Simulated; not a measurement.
# Collinear magnetic orders of 1 ML Co on Mo(001), 2 substrate layers, part 2 of 2

Does 1 ML Co on Mo(001), 2 substrate layers prefer parallel or opposed moments?

Plane-wave spin-polarised DFT; first run at PBE; each input names its own settings.

So far, largest site moment (μB): step 4 (run 1 (ferro +)) 1.35.

**5. Start 2: antiferro q=(1/2,1/2,0) +−**

Level of this step: PBE; plane-wave spin-polarised DFT, collinear, PAW, self-consistent single point; PAW set soft_1.

Wavevectors q are in fractions of the reciprocal vectors of the first cell as typed.

Opposed moments come next; the k mesh has the same density, so that energies compare.

The cell is doubled to 6 atoms to hold this order.

Contents of input.yaml:

```yaml
crystal:
  lattice:
    - [6.29366, 0.0, 0.0]
    - [3.14683, 3.14683, 0.0]
    - [0.0, 0.0, 16.942539]
  atoms:
    - { symbol: Mo, position: [0.0, 0.0, 0.42380988] }
    - { symbol: Mo, position: [0.5, 0.0, 0.42380988] }
    - { symbol: Mo, position: [0.0, 0.5, 0.50448356] }
    - { symbol: Mo, position: [0.5, 0.5, 0.50448356] }
    - { symbol: Co, position: [0.0, 0.0, 0.57773556], spin: 2.0 }
    - { symbol: Co, position: [0.5, 0.0, 0.57773556], spin: -2.0 }
magnetization:
  spin_polarized: true
kpoints:
  mp_grid: { grid: [5, 10, 1] }
hamiltonian:
  xc: pbe
  pseudopotentials: { kind: paw, paw: { folder: soft_1 } }
scf:
  occupations: { method: fermi_dirac, width: 0.1 }
  lower_state_search: "off"
checkpoint:
  write: ground.run
  compress: false
  write_wavefunctions: false
  write_every: 100000
output:
  write_density: true
  write_potential: true
  elf: true
  volumetric_format: npy
```

Started as:

```console
$ dft run input.yaml --threads 4 --pin off --max-ram 8192MiB --backend cpu --events-out ev --progress --plain --runs-dir out
```

Numbers of over 12 decimals in the logs are rounded to 6 here.

The program printed:

```text
[...]
Crystal: 6 atoms, lattice volume = 335.548 Å³
Basis set: ecut = 420 eV, 6585 PW (Γ)
Bands: 57, of which v1, the nominal top of the filled ones, is band 45 counted from 1 (44 counted from 0)
Symmetry: 8 space group operations
[...]
k-points: 12 of 50
[...]
Starting moments: Σ|m| = 4 μB on 2 of 6 sites
Starting magnetic order: antiferromagnet; a translation exchanges its spin sublattices: spin-degenerate at every k-point
[...]
the translation (0.5, 0, 0) carries every atom to within crystal.symmetry.tolerance of an atom of its element with the starting moment reversed, but both spin channels are solved: the dense FFT box has an odd point count along it
SCF iter   1: F=—  HF=-30079.289124 eV  |F-HF|=—  |Δ(HF+E_count)|=         —  Δρ=9.61e-2 (↑9.61e-2 ↓9.61e-2)  dr2=1.71e2  dr2_m=8.41e0  M=0.000 μB ∫|m|=0.935 μB  β_m=0.30  ethr=3.10e-3  ⟨swp⟩=9.1  Hψ=6384  notcnv=0
[...]
SCF iter  26: F=-30068.999728 eV  HF=-30068.999728 eV  |F-HF|=7.79e-10  |Δ(HF+E_count)|=   9.90e-8  Δρ=1.89e-6 (↑1.89e-6 ↓1.35e-6)  dr2=1.77e-8  dr2_m=7.63e-9  M=0.000 μB ∫|m|=4.566 μB  ethr=1.11e-10  ⟨swp⟩=3.9  Hψ=4565  notcnv=0
SCF 1 converged in 26 iterations: F = -30068.999728 eV  dr2 = 1.77e-8
[...]
WARN: The output density's exchange-correlation potential varies sharply where the density is thin. Do not read a vacuum level from v_tot or v_xc, or from such a field of the output density. On a cell that repeats whose density bears no net charge and no dipole along the vacuum's axis use v_es (v_loc + v_h of the components); under efield.dipole_correction with no amplitude use v_es + v_field, which holds any externa [...]
SCF converged after 26 iterations
Magnetization: 0.0000 μB (45.0000 up, 45.0000 down)
Absolute magnetization: 4.5853 μB (∫|ρ↑−ρ↓|, with the PAW one-centre terms)
[...]
Per-site moments (μB) at R_I (Å): [(0.364302, 1.075755), (-0.364293, 1.075755), (-3.035595893618975e-6, 1.050988), (-3.035595893670544e-6, 1.050988), (1.575728, 1.050988), (-1.575685, 1.050988)]
Free energy (F): -30068.999728 eV
[...]
Internal energy: -30068.702831 eV  (E = F + TS)
E sigma→0 (E₀):  -30068.851280 eV
Entropy (-TS):   -0.296897 eV (-49.483 meV/atom)
Fermi energy:    2.069301 eV
[...]
--- Band table (eV; the first three rows and the last of 24) ---
  k-point 0 ↑: bands = [... 41 lower, 1.5260, 1.5879, 1.7645, 2.0718, 2.1579, 2.1579, 2.1696, 3.1397, ... 8 higher]
  k-point 1 ↑: bands = [... 41 lower, 1.4505, 1.5100, 1.8464, 1.9047, 2.1334, 2.2745, 2.3084, 3.0682, ... 8 higher]
  k-point 2 ↑: bands = [... 41 lower, 1.3302, 1.6115, 1.7805, 1.9322, 2.1687, 2.2952, 2.6100, 3.0210, ... 8 higher]
  k-point 11 ↓: bands = [... 41 lower, 1.2149, 1.4745, 1.5610, 1.7060, 1.9151, 2.3659, 2.4468, 2.7778, ... 8 higher]
```

Elapsed: 44 s, on 4 threads of Arm Neoverse N1, shared host; peak memory 1 GiB; 2.8 min of CPU time.

Site moment by atom:

```tsv
atom	site moment (μB)
Mo1	0.36
Mo2	-0.36
Mo3	0.00
Mo4	0.00
Co5	1.58
Co6	-1.58
```

The run ends antiferromagnetic, with moments up to 1.58 μB, 19.7 meV an atom below the first run in free energy.

**6. Run 3 (antiferro q=(0,1/2,0) +−)**

A self-consistent run from these starting moments shows which magnetic state they lead to.

This order needs a doubled cell of 6 atoms.

This run holds the same structure in another cell (a 6.294 → 3.147 Å, b 4.450 → 6.294 Å, γ 45.0 → 90.0°).

input.yaml, the sections that differ from step 5:

```yaml
crystal:
  lattice:
    - [3.14683, 0.0, 0.0]
    - [0.0, 6.29366, 0.0]
    - [0.0, 0.0, 16.942539]
  atoms:
    - { symbol: Mo, position: [0.0, 0.0, 0.42380988] }
    - { symbol: Mo, position: [0.0, 0.5, 0.42380988] }
    - { symbol: Mo, position: [0.5, 0.25, 0.50448356] }
    - { symbol: Mo, position: [0.5, 0.75, 0.50448356] }
    - { symbol: Co, position: [0.0, 0.0, 0.57773556], spin: 2.0 }
    - { symbol: Co, position: [0.0, 0.5, 0.57773556], spin: -2.0 }
kpoints:
  mp_grid: { grid: [10, 5, 1] }
# magnetization, hamiltonian, scf, checkpoint: as in step 5
# output: removed
```

The program printed:

```text
[...]
Crystal: 6 atoms, lattice volume = 335.548 Å³
Basis set: ecut = 420 eV, 6551 PW (Γ)
Bands: 57, of which v1, the nominal top of the filled ones, is band 45 counted from 1 (44 counted from 0)
Symmetry: 4 space group operations
[...]
k-points: 18 of 50
[...]
Starting moments: Σ|m| = 4 μB on 2 of 6 sites
[...]
Per-site moments (μB) at R_I (Å): [(0.212809, 1.075755), (-0.212810, 1.075755), (2.0676963585319403e-6, 1.050988), (2.0676963582476447e-6, 1.050988), (1.443585, 1.050988), (-1.443600, 1.050988)]
Free energy (F): -30068.933964 eV
[...]
Internal energy: -30068.625680 eV  (E = F + TS)
E sigma→0 (E₀):  -30068.779822 eV
Entropy (-TS):   -0.308284 eV (-51.381 meV/atom)
Fermi energy:    2.090073 eV
[...]
[key lines of the parts left out:]
SCF converged after 26 iterations
Magnetization: -0.0000 μB (45.0000 up, 45.0000 down)
```

It took 55 s on 4 threads; peak memory 0.95 GiB; 3.6 min of CPU time.

Site moment by atom:

```tsv
atom	site moment (μB)
Mo1	0.21
Mo2	-0.21
Mo3	0.00
Mo4	0.00
Co5	1.44
Co6	-1.44
```

The run ends antiferromagnetic, with moments up to 1.44 μB, 8.73 meV an atom below the first run in free energy.

**7. Ranking**

Lowest of the starts tried; no proof of the ground state. Ranking, by row:

```tsv
typed order	final state	order kept	energy over the lowest (meV an atom)	energy (meV a magnetic atom)	largest moment (μB)	net moment (μB a cell)	atoms
antiferro q=(1/2,1/2,0) +-	antiferromagnetic	yes	0	0	1.576	0	6
antiferro q=(0,1/2,0) +-	antiferromagnetic	yes	10.96	32.88	1.444	0	6
ferro +	ferromagnetic	yes	19.69	59.06	1.348	1.687	3
```

**8. Do the couplings give these energies?**

Couplings from a run on the lowest state (constrained moments), for some of the shells:

```tsv
pair	distance (Å)	mean J (meV)	range within the shell (meV)
Co–Co	3.15	-12.1	0
Co–Co	4.45	0.427	0
```

With E = −Σ J e·e over ordered pairs, summed pair by pair out to 6.29 Å, the orders cost (meV a magnetic atom):

```tsv
typed order	self-consistent	from the couplings
antiferro q=(1/2,1/2,0) +-	0.0	0.0
antiferro q=(0,1/2,0) +-	32.9	51.7
ferro +	59.1	96.6
```

**9. Summary of results**

```yaml
lowest_state_found: antiferromagnetic (typed antiferro q=(1/2,1/2,0) +−)
largest_site_moment_in_that_state: 1.58 μB
net_moment_a_cell_in_that_state: 0 μB
next_state: antiferromagnetic, 32.9 meV a magnetic atom higher
```

Of the runs that finished, the antiferromagnetic state from the start «antiferro q=(1/2,1/2,0) +−» lies lowest, with moments up to 1.58 μB, 33 meV a magnetic atom below the next, another antiferromagnetic state. The couplings rank the orders as the self-consistent runs do; the largest miss is 37.5 meV, on an order at 59.1 meV.

To bear in mind: Only free energies at a smearing of 0.1 eV are compared; with states at the Fermi level the differences shift at zero width. Only the starts of this study were tried; further patterns, canted and longer-period orders are not in the ranking. The self-consistent state leaves out spin–orbit coupling, though moments sit on 4d or 5d atoms. The program's own search for lower states was off in the run that this rests on.

[Logs and program files are shortened in this print: banners, set-up blocks, solver, clock and traceback lines can be left out without a mark of their own.]

[Logs are printed without paths, hosts, clocks, repeated set-up lines and the standing remarks that a program may print on its own settings, such as how far it seeks lower states.]

[Hosts, paths, dates, database ids (printed as entryN), source tags and the programs' standing remarks are cut or masked in the printed files.]

[Where a cell is said to come from a database of computed structures, the database is the Materials Project.]
